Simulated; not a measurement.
# An extra electron or hole in a frame of liquid (K,Li)2CO3 from 1000 K (114 atoms), part 2 of 4

Aim: add and remove one electron in a frame of liquid (K,Li)2CO3 from 1000 K (114 atoms), with atoms held and relaxed, and read trapping energy and localisation.

Kohn-Sham DFT, PBE, PAW (set soft_2), plane waves.

The cell: 19 C, 57 O, 14 K and 24 Li. The starting topology of bonds comes from the classical model. Sampling is at Γ alone, for a cell whose shortest periodic width is 12 Å. The liquid is relaxed first.

So far. Step 2 (Single point at the start): The r.m.s. force at the start is 2.5 eV/Å. Step 3 (Relaxation): The relaxation converged after 45 steps, 26.9 eV below its start, with a largest force component of 0.048 eV/Å.

**4. Single point at the relaxed geometry**

The electronic structure is read at the final geometry, in a run of its own.

input.yaml

```yaml
crystal:
  lattice:
    - [11.7456, 0.0, 0.0]
    - [0.0, 11.7456, 0.0]
    - [0.0, 0.0, 11.7456]
  atoms:
    - { symbol: C, position: [0.35751, 0.11565, 0.44591] }
    - { symbol: O, position: [0.29917, 0.02732, 0.41726] }
    - { symbol: O, position: [0.37875, 0.13659, 0.55277] }
    - { symbol: O, position: [0.39843, 0.18303, 0.36837] }
    - { symbol: C, position: [0.88513, 0.57005, 0.72639] }
    - { symbol: O, position: [0.83709, 0.55136, 0.82573] }
    [... 102 atom lines left out ...]
    - { symbol: Li, position: [0.04763, 0.39979, 0.58343] }
    - { symbol: Li, position: [0.03022, 0.22255, 0.17175] }
    - { symbol: Li, position: [0.74077, 0.17065, 0.47395] }
    - { symbol: Li, position: [0.15304, 0.97316, 0.42375] }
    - { symbol: Li, position: [0.04228, 0.24802, 0.85811] }
    - { symbol: Li, position: [0.68038, 0.50124, 0.1501] }
kpoints:
  mp_grid: { grid: [1, 1, 1] }
hamiltonian:
  xc: pbe
scf:
  occupations: { method: fermi_dirac, width: 0.025 }
output:
  forces: true
  stress: true
  populations: true
  dos:
    method: { smearing: { sigma: 0.08 } }
    de: 0.1
    projected: { site_lists: { C: [C], K: [K], Li: [Li], O: [O] } }
  eigenvalues: true
  write_density: true
  write_potential: true
  volumetric_format: npy
  elf: true
```

On the command line:

```
$ dft run input.yaml --threads 4 --pin off --max-ram 8192MiB --backend cpu --events-out ev --progress --plain --runs-dir out
```

Numbers of over 12 decimals in the logs are rounded to 6 here.

What it wrote:

```text
[...]
Crystal: 114 atoms, lattice volume = 1620.413 Å³
Basis set: ecut = 420 eV, 31559 PW (Γ), exchange–correlation on 160×160×160 points (8 copies of the dense FFT grid, shifted against one another)
Bands: 422, of which v1, the nominal top of the filled ones, is band 308 counted from 1 (307 counted from 0)
Symmetry: 1 space group operations
[...]
k-points: 1
[...]
SCF iter   1: F=—  HF=-63620.509834 eV  |F-HF|=—  |Δ(HF+E_count)|=         —  Δρ=1.76e-3  dr2=6.09e-2  ethr=1.77e-3  ⟨swp⟩=6.0  Hψ=1810  notcnv=0  defer=53
[...]
SCF iter   9: F=-63620.523312 eV  HF=-63620.523312 eV  |F-HF|=1.31e-8  |Δ(HF+E_count)|=   1.60e-8  Δρ=2.08e-6  dr2=6.35e-8  ethr=1.62e-11  ⟨swp⟩=19.0  Hψ=3590  notcnv=0
SCF 1 converged in 9 iterations: F = -63620.523312 eV  dr2 = 6.35e-8
[...]
WARN: The input density's exchange-correlation potential varies sharply where the density is thin. Do not read a vacuum level from v_tot or v_xc, or from such a field of the output density. On a cell that repeats whose density bears no net charge and no dipole along the vacuum's axis use v_es (v_loc + v_h of the components); [...]
SCF converged after 9 iterations
Free energy (F): -63620.523312 eV
[...]
Internal energy: -63620.523312 eV  (E = F + TS)
E sigma→0 (E₀):  -63620.523312 eV
Fermi energy:    4.092313 eV
[...]
--- Forces (eV/Å), atoms counted from 1 ---
  atom   1  C     -0.01120509    -0.01358826     0.04697980
  atom   2  O     -0.00934128     0.00392831    -0.01166300
  atom   3  O     -0.00540580     0.00871271    -0.02045034
  atom   4  O      0.00184571    -0.00017511    -0.01429220
  atom   5  C      0.01326515     0.01362386    -0.00573823
  atom   6  O     -0.01350921     0.00561355     0.01139869
  atom   7  O     -0.00193998    -0.01646891     0.00799986
  atom   8  O     -0.00017913     0.00298946    -0.00216584
  atom   9  C     -0.00420504     0.01431370     0.01101662
  atom  10  O     -0.00635022    -0.00699770    -0.00384981
  atom  11  O      0.00805139    -0.01797482    -0.00372751
  atom  12  O      0.00220805    -0.00188267    -0.00061314
  atom  13  C     -0.01541196     0.01000120     0.01275997
  atom  14  O      0.00044433    -0.00270759    -0.00155738
[...]
atom 113  Li     0.01900554    -0.00848071    -0.00216591
  atom 114  Li     0.00398177    -0.00749858    -0.01204577
  max |Σ_I F_I| component: 7.43e-5 eV/Å
--- Stress (GPa, compression-positive) ---
       -0.319610      -0.056779      -0.165170
       -0.056778       0.141937       0.006056
       -0.165168       0.006057      -0.452832
  P = ⅓ Tr σ = -0.2102 GPa (-2.102 kbar)
--- Band table (eV) ---
[...]
--- Löwdin populations: 114 sites ---
  site symbol       q [e]
     0      C      3.3244
     1      O      6.6578
     2      O      6.6801
[...]
113     Li      2.2408
  spilling = 0.008697 (of n_electrons = 616.000000)
```

Run time: 29 s. Hardware: 4 threads of Arm Neoverse V1, shared host; peak memory 2.1 GiB; 1.9 min of CPU time.

The program notes that the exchange-correlation potential is rough where the density is thin.

Numbers from this run:

```yaml
free_energy: -63620.5233 eV
free_energy_per_atom: -558.0748 eV/atom
scf_cycles: 9
pressure: -0.2102 GPa
r_m_s_force_component: 0.01187 eV/Å
longest_force: 0.05017 eV/Å
fermi_energy: 4.092 eV
spacing_of_highest_filled_and_lowest_empty_level: 3.788 eV
spilling_of_the_projection: 0.008697
```

Löwdin charges by element and coordination (they lack the spilled electrons, 0.047 e an atom on average):

```tsv
element	coordination	atoms	mean charge (e)	spread	least	most
C	all	19	0.663	0.0119	0.645	0.680
K	all	14	0.856	0.0091	0.843	0.873
K	5	2	0.863	0.0107	0.852	0.873
K	6	11	0.855	0.0085	0.843	0.868
K	7	1	0.851	0	0.851	0.851
Li	all	24	0.769	0.0103	0.756	0.796
Li	3	3	0.787	0.0084	0.776	0.796
Li	4	14	0.769	0.0075	0.758	0.786
Li	5	7	0.762	0.0047	0.756	0.768
O	all	57	-0.661	0.0224	-0.723	-0.604
O	3	5	-0.653	0.0235	-0.681	-0.622
O	4	35	-0.658	0.0208	-0.704	-0.604
O	5	17	-0.669	0.0234	-0.723	-0.622
```

Density of states as counts of states in windows of 1 eV (from the Fermi level), total and the larger projections:

```tsv
from (eV)	to (eV)	total	O p	C p	O s
-10	-9	34.2	18.9	0.2	9.5
-9	-8	28.8	18.9	5.2	3.4
-8	-7	85.2	53.6	21.2	8.0
-7	-5	0.0	0.0	0.0	0.0
-5	-4	48.6	45.6	0.1	0.2
-4	-3	103.4	100.4	0.2	0.1
-3	-2	33.6	33.1	0.0	0.0
-2	-1	4.3	4.3	0.0	0.0
-1	1	0.0	0.0	0.0	0.0
1	2	2.0	0.0	0.0	0.3
2	3	6.6	0.5	0.7	0.4
3	4	46.8	13.9	17.3	1.0
4	5	28.7	2.0	1.6	1.5
```

The curve was stored every 0.10 eV, coarse against its broadening of 0.08 eV, so these counts are rough.

Between -26 and -10 eV lie 202 more states.

The stored curve holds about 540 of the 616 electrons; the rest, give or take the few that broadening carries across the Fermi level, lie in deeper levels below its range.

The levels nearest the highest filled one (over half full), pooled over k-points and spins:

```tsv
level less the highest filled one (eV)	occupation
-0.281	2
-0.240	2
-0.152	2
-0.132	2
-0.0421	2
0	2
3.79	0
4.51	0
4.73	0
4.87	0
4.91	0
5.00	0
```

Electrostatic potential energy in the bc plane at fractional x = 0.577, with atoms of O and C and K and Li within 0.2 Å of it. With pseudopotentials it is smooth inside the atoms' cores, unlike the true potential.

Values in eV, 13 rows by 16 columns, each cell a mean:
```
 -6 -12   5  -7 -36 -27   2   7  -3   0   6   7   7   7   8   7
-14  -4   6   5  -2   0   5   7   8   8   7   6   5   6   7   3
-15  -4  -8 -11   5   6   7   7   7   7   4 -11 -19  -1   6   3
  6   6 -14 -24  -6   4   7   7   8   7   3 -24 -35  -7   6   7
  6  -1   1   2   1   6   7   7   8   7   7   2  -1   5   4   2
  3  -7  -4   5   5   6   5   6   1 -26   0   7   7   8 -19 -32
  0   4   6   7   6   5   4   6   6  -3   5   7   8   7  -6 -23
 -4  -2   6   7   6   5   6   7   7   3  -7  -2   6   7   3  -3
  6  -1  -1   5   4   1  -6  -5   6  -9 -38 -27   2   7   7   7
  6  -1   0  -6 -16  -2 -15 -14   6   0 -15  -8   4   7   7   8
 -3   1   6  -8 -17   5   7   7   6   6   6   6   6   7   7   6
-36 -17   5   6   5   6   6   7   5   5   7   7   7   7   7  -1
-21 -26   4   0 -20 -13   4   5 -29 -20   4   7   7   7   7   5
```
Columns run along b (11.7 Å; values clipped at the 3rd and 97th percentile), rows up along c (11.7 Å). Atoms in or near the plane, at fractional coordinates: O at (0.94, 0.57), C at (0.04, 0.11), O at (0.06, 0.00), O at (0.18, 0.75), O at (0.54, 0.02), K at (0.76, 0.74), K at (0.29, 0.97), K at (0.66, 0.33), Li at (0.04, 0.84).

Valence density in the bc plane at fractional x = 0.577, with atoms of O and C and K and Li within 0.2 Å of it. It is the smooth field of the valence electrons, not physical close to the nuclei.

Ten steps, logarithmic in the rise over the least value, from '0' (0.0 e/Å³) to '9' (6.6 e/Å³), each cell a mean:
```
588752258987521257764210000000012
345421247886410123322110000000001
454111123443100000111100000000001
898223322111000000000011221100002
686347764211000000000024665310001
011369986421100000000147888520000
001358876432100000000147888520000
000134555431000000011124665311111
211222345431000001233211222123554
423652345532000013676421000136897
522331234421100125798631000137998
433211112111100024676420000125776
555421000000000012333210000124565
577531000000000000112332101223444
455421000011122210135776311122223
222221011223456531147888521011001
011442233444689852247887520000000
111222467754578752124665310000000
232112589864345431001221000000012
454312468752111110000000000000013
676421233321000011111000000000124
676521011111000134432110000000024
677642123543101368874310000000013
699852247886411479985310000000013
```
Columns run along b (11.7 Å), rows up along c (11.7 Å). Atoms in or near the plane, at fractional coordinates: O at (0.94, 0.57), C at (0.04, 0.11), O at (0.06, 0.00), O at (0.18, 0.75), O at (0.54, 0.02), K at (0.76, 0.74), K at (0.29, 0.97), K at (0.66, 0.33), Li at (0.04, 0.84).

Between filled and empty levels lie 3.79 eV (at Γ alone); a semilocal functional tends to put such gaps too low. In a disordered cell it changes from sample to sample and from frame to frame. Mean Löwdin charges: C +0.66, K +0.86, Li +0.77, O -0.66 e (they miss 0.87 % of the electrons, so they add up to more than the cell's charge).

**5. An extra electron, atoms held**

The electron count changes by one with the atoms held: a vertical process, on a uniform background, with spin and a narrow Fermi–Dirac smearing. Its energy against the neutral cell hangs on the program's zero of potential.

input.yaml

```yaml
crystal:
  lattice:
    - [11.7456, 0.0, 0.0]
    - [0.0, 11.7456, 0.0]
    - [0.0, 0.0, 11.7456]
  atoms:
    [... the 114 atom lines of step 4 ...]
total_charge: -1
kpoints:
  mp_grid: { grid: [1, 1, 1] }
hamiltonian:
  xc: pbe
scf:
  occupations: { method: fermi_dirac, width: 0.01 }
  lower_state_search: "off"
output:
  forces: true
  stress: true
  populations: true
  dos:
    method: { smearing: { sigma: 0.15 } }
    de: 0.1
    projected: { site_lists: { C: [C], K: [K], Li: [Li], O: [O] } }
  eigenvalues: true
  write_density: true
  write_potential: true
  volumetric_format: npy
magnetization:
  spin_polarized: true
  initial_magnetization: 1
```

What it wrote:

```text
[...]
Crystal: 114 atoms, lattice volume = 1620.413 Å³
Basis set: ecut = 420 eV, 31559 PW (Γ), exchange–correlation on 160×160×160 points (8 copies of the dense FFT grid, shifted against one another)
Bands: 423, of which v1, the nominal top of the filled ones, is band 309 counted from 1 (308 counted from 0)
Symmetry: 1 space group operations
[...]
k-points: 1
[...]
Starting moments: Σ|m| = 1 μB on 114 of 114 sites
[...]
SCF iter   1: F=—  HF=-63654.007922 eV  |F-HF|=—  |Δ(HF+E_count)|=         —  Δρ=3.68e-2 (↑3.64e-2 ↓3.68e-2)  dr2=1.15e2  dr2_m=2.01e-2  M=1.000 μB ∫|m|=1.013 μB  β_m=1.00  ethr=3.10e-3  ⟨swp⟩=6.0  Hψ=3732  notcnv=0  defer=184
[...]
spin=Collinear: Resta preconditioning applied to the charge; magnetization (m = ρ↑ − ρ↓) channel mixes plain (no charge-response kernel on spin).
SCF iter   2: F=—  HF=-63630.403696 eV  |F-HF|=—  |Δ(HF+E_count)|=         —  Δρ=2.31e-2 (↑2.30e-2 ↓2.31e-2)  dr2=4.77e1  dr2_m=1.04e-3  M=1.000 μB ∫|m|=1.028 μB  β_m=0.30  ethr=3.10e-3  ⟨swp⟩=2.0  Hψ=1414  notcnv=0  defer=216
[...]
SCF iter   8: F=—  HF=-63614.564767 eV  |F-HF|=—  |Δ(HF+E_count)|=   2.95e-2  Δρ=4.24e-4 (↑4.24e-4 ↓3.51e-4)  dr2=7.69e-3  dr2_m=7.15e-4  M=0.599 μB ∫|m|=0.618 μB  β_m=0.30  ethr=5.55e-6  ⟨swp⟩=6.0  Hψ=1197  notcnv=0  defer=220
[...]
spin-set hold released at iteration 8 (site moments contracting): the magnetisation degrees of freedom join the quasi-Newton model from the next iteration; the mixer history was flushed
SCF iter   9: F=—  HF=-63614.565952 eV  |F-HF|=—  |Δ(HF+E_count)|=   1.19e-3  Δρ=2.51e-4 (↑2.51e-4 ↓2.01e-4)  dr2=3.71e-3  dr2_m=3.06e-4  M=0.643 μB ∫|m|=0.659 μB  β_m=0.52  ethr=1.25e-6  ⟨swp⟩=2.5  Hψ=1195  notcnv=0  defer=220
[...]
SCF iter  24: F=-63614.573344 eV  HF=-63614.573344 eV  |F-HF|=5.82e-10  |Δ(HF+E_count)|=   2.63e-7  Δρ=1.72e-7 (↑1.64e-7 ↓1.72e-7)  dr2=3.39e-9  dr2_m=1.47e-10  M=0.166 μB ∫|m|=0.169 μB  ethr=1.00e-12  ⟨swp⟩=7.0  Hψ=5744  notcnv=0
SCF 1 converged in 24 iterations: F = -63614.573344 eV  dr2 = 3.39e-9
[...]
SCF converged after 24 iterations
Magnetization: 0.1657 μB (308.5828 up, 308.4172 down)
Absolute magnetization: 0.1688 μB (∫|ρ↑−ρ↓|, with the PAW one-centre terms)
[...]
Per-site moments (μB) at R_I (Å): [(4.365960213081274e-5, 0.531337), (0.000176256, 0.531337), (0.000184824, 0.537533), (0.000176703, 0.535745), (5.525608344967664e-5, 0.532512), [...]
Free energy (F): -63614.573344 eV
[...]
Internal energy: -63614.559757 eV  (E = F + TS)
E sigma→0 (E₀):  -63614.566551 eV
Entropy (-TS):   -0.013587 eV (-0.119 meV/atom)
Fermi energy:    5.925956 eV
[...]
--- Forces (eV/Å), atoms counted from 1 ---
  atom   1  C      0.01299896    -0.01727997     0.09053013
  atom   2  O     -0.05357346     0.00334248    -0.03034795
  atom   3  O      0.02694765    -0.02368563    -0.05806409
  atom   4  O      0.02719722    -0.02597851    -0.02812114
  atom   5  C      0.04532682     0.03823694     0.01049008
  atom   6  O     -0.00700231    -0.00394973     0.02186742
  atom   7  O      0.02022801    -0.02561411     0.02614396
  atom   8  O     -0.00443140    -0.03111781    -0.02016297
  atom   9  C      0.03783456    -0.02420367    -0.00953642
  atom  10  O     -0.04428908     0.03106771    -0.01986858
  atom  11  O     -0.02010080     0.00993135     0.02599946
  atom  12  O     -0.01019963     0.01716030     0.00375798
  atom  13  C     -0.04758716     0.01910566     0.01360289
  atom  14  O     -0.03650991     0.01085078    -0.03169847
[...]
atom 113  Li     0.05888771    -0.00234038    -0.00920917
  atom 114  Li    -0.02720453     0.00807127    -0.03276777
  max |Σ_I F_I| component: 3.79e-5 eV/Å
--- Stress (GPa, compression-positive) ---
       -0.477873      -0.062871      -0.160290
       -0.062870      -0.011416       0.009332
       -0.160288       0.009333      -0.614195
  P = ⅓ Tr σ = -0.3678 GPa (-3.678 kbar)
--- Band table (eV) ---
[...]
--- Löwdin populations: 114 sites ---
  site symbol       q [e]    m [muB]
     0      C      3.3253     0.0001
     1      O      6.6612     0.0005
     2      O      6.6818     0.0006
[...]
113     Li      2.2461     0.0008
  spilling = 0.008792 (of n_electrons = 617.000000)
```

It took 2.4 min on 4 threads; peak memory 3.6 GiB; 9.4 min of CPU time.

An extra electron, atoms held: the energy stands 5.95 eV above that of the reference, with a moment of 0.17 μB. An odd electron should give 1 μB; this run ended with the carrier shared between both spins.

The levels nearest the highest filled one (over half full), pooled over k-points and spins:

```tsv
level less the highest filled one (eV)	occupation
-3.74	1
-3.70	1
-3.70	1
0	0.583
0.0067	0.417
0.714	0
0.733	0
0.919	0
```

**6. An extra electron, atoms relaxed**

The atoms now respond to the charge; the energy gained comes from screening by the atoms, from trapping if the charge localises, and from any strain left in the reference.

input.yaml, the sections that differ from step 5:

```yaml
output:
  forces: true
relax:
  f_tol: 0.05
  max_steps: 90
# crystal, total_charge, kpoints, hamiltonian, scf, magnetization: as in step 5
```

What it wrote:

```text
[...]
Crystal: 114 atoms, lattice volume = 1620.413 Å³
Basis set: ecut = 420 eV, 31559 PW (Γ), exchange–correlation on 160×160×160 points (8 copies of the dense FFT grid, shifted against one another)
Bands: 423, of which v1, the nominal top of the filled ones, is band 309 counted from 1 (308 counted from 0)
Symmetry: 1 space group operations
[...]
k-points: 1
[...]
Starting moments: Σ|m| = 1 μB on 114 of 114 sites
[...]
SCF iter   1: F=—  HF=-63654.007922 eV  |F-HF|=—  |Δ(HF+E_count)|=         —  Δρ=3.68e-2 (↑3.64e-2 ↓3.68e-2)  dr2=1.15e2  dr2_m=2.01e-2  M=1.000 μB ∫|m|=1.013 μB  β_m=1.00  ethr=3.10e-3  ⟨swp⟩=6.0  Hψ=3732  notcnv=0  defer=184
[...]
SCF iter  16: F=-63614.573331 eV  HF=-63614.573330 eV  |F-HF|=5.72e-7  |Δ(HF+E_count)|=   1.45e-5  Δρ=8.21e-6 (↑8.21e-6 ↓7.61e-6)  dr2=2.66e-6  dr2_m=3.74e-7  M=0.248 μB ∫|m|=0.253 μB  ethr=6.65e-10  ⟨swp⟩=1.0  Hψ=2161  notcnv=0
SCF 1 converged in 16 iterations: F = -63614.573331 eV  dr2 = 2.66e-6
[...]
relax step   1: F+E_penalty+E_count = -63614.57333058 eV  Δ(F+E_penalty+E_count) = +0.000e0 eV  max|allowed force component| = 1.292e-1 eV/Å  Δτ_max = 0.0000 Å  (16 SCF iters, dr2 threshold 6.25e-5 eV, accepted)
[...]
relax step   2: F+E_penalty+E_count = -63614.58922502 eV  Δ(F+E_penalty+E_count) = -1.589e-2 eV  max|allowed force component| = 2.784e-1 eV/Å  Δτ_max = 0.0855 Å  (11 SCF iters, accepted)
[...]
relax step   3: F+E_penalty+E_count = -63614.60490769 eV  Δ(F+E_penalty+E_count) = -1.568e-2 eV  max|allowed force component| = 1.306e-1 eV/Å  Δτ_max = 0.0158 Å  (8 SCF iters, dr2 threshold 4.84e-6 eV, accepted)
[...]
relax step   4: F+E_penalty+E_count = -63614.57286665 eV  Δ(F+E_penalty+E_count) = +3.204e-2 eV  max|allowed force component| = 1.659e-1 eV/Å  Δτ_max = 0.1634 Å  (10 SCF iters, dr2 threshold 3.75e-6 eV, rejected (line search))
[...]
relax step   5: F+E_penalty+E_count = -63614.62383071 eV  Δ(F+E_penalty+E_count) = -1.892e-2 eV  max|allowed force component| = 4.563e-2 eV/Å  Δτ_max = 0.0631 Å  (12 SCF iters, accepted)
SCF converged after 12 iterations
Magnetization: 0.8837 μB (308.9419 up, 308.0581 down)
Absolute magnetization: 0.8992 μB (∫|ρ↑−ρ↓|, with the PAW one-centre terms)
[...]
Per-site moments (μB) at R_I (Å): [(0.000355287, 0.531668), (0.000851635, 0.531668), (0.001015, 0.537226), (0.000890999, 0.535825), (0.000231607, 0.532432), [...]
Free energy (F): -63614.623831 eV
[...]
Internal energy: -63614.619395 eV  (E = F + TS)
E sigma→0 (E₀):  -63614.621613 eV
Entropy (-TS):   -0.004436 eV (-0.039 meV/atom)
Fermi energy:    5.812894 eV
[...]
--- Forces (eV/Å), atoms counted from 1 ---
  atom   1  C      0.01222417     0.01312915    -0.00295607
  atom   2  O      0.00061611     0.00176398    -0.00099351
  atom   3  O     -0.00846545    -0.01326249    -0.01115064
  atom   4  O     -0.00571938    -0.01094769    -0.00382107
  atom   5  C      0.01765162    -0.00845814     0.00997955
  atom   6  O      0.00520895    -0.01277912    -0.02087529
  atom   7  O     -0.01149957    -0.00160656    -0.00839699
  atom   8  O     -0.02193836     0.02018430     0.00879528
  atom   9  C      0.01376402    -0.03706936     0.00089849
  atom  10  O     -0.00932316     0.01826400     0.00628587
  atom  11  O     -0.00002813     0.00946093    -0.00445544
  atom  12  O     -0.00013740     0.01546368    -0.00210224
  atom  13  C     -0.01980950    -0.00889187     0.01273236
  atom  14  O      0.01549620     0.00426860    -0.00237971
[...]
atom 113  Li    -0.00411480    -0.00075592     0.00426224
  atom 114  Li     0.00212180    -0.01470273     0.01354212
  max |Σ_I F_I| component: 4.43e-5 eV/Å
--- Relaxed structure (5 steps of the walk, 4 accepted, 0 SCFs on fresh bases) ---
  F+E_penalty+E_count = -63614.62383071 eV   max|allowed force component| = 4.563e-2 eV/Å
  atoms:
    - { symbol: C, position: [0.357892, 0.114608, 0.447506] }
    - { symbol: O, position: [0.297607, 0.027722, 0.418213] }
    - { symbol: O, position: [0.380084, 0.134149, 0.554371] }
    - { symbol: O, position: [0.399475, 0.181978, 0.370288] }
[...]
- { symbol: Li, position: [0.680350, 0.501730, 0.149788] }
```

It took 3.4 min on 4 threads; peak memory 3.6 GiB.

The relaxation converged after 5 steps, 0.0505 eV below its start, with a largest force component of 0.046 eV/Å.

An extra electron, atoms relaxed: the energy stands 5.90 eV above that of the reference, with a moment of 0.88 μB.

[end of part 2 of 4]

[Logs are printed without paths, hosts, clocks, repeated set-up lines and the standing remarks that a program may print on its own settings, such as how far it seeks lower states.]

[Hosts, paths, dates, database ids (printed as entryN), source tags and the programs' standing remarks are cut or masked in the printed files.]
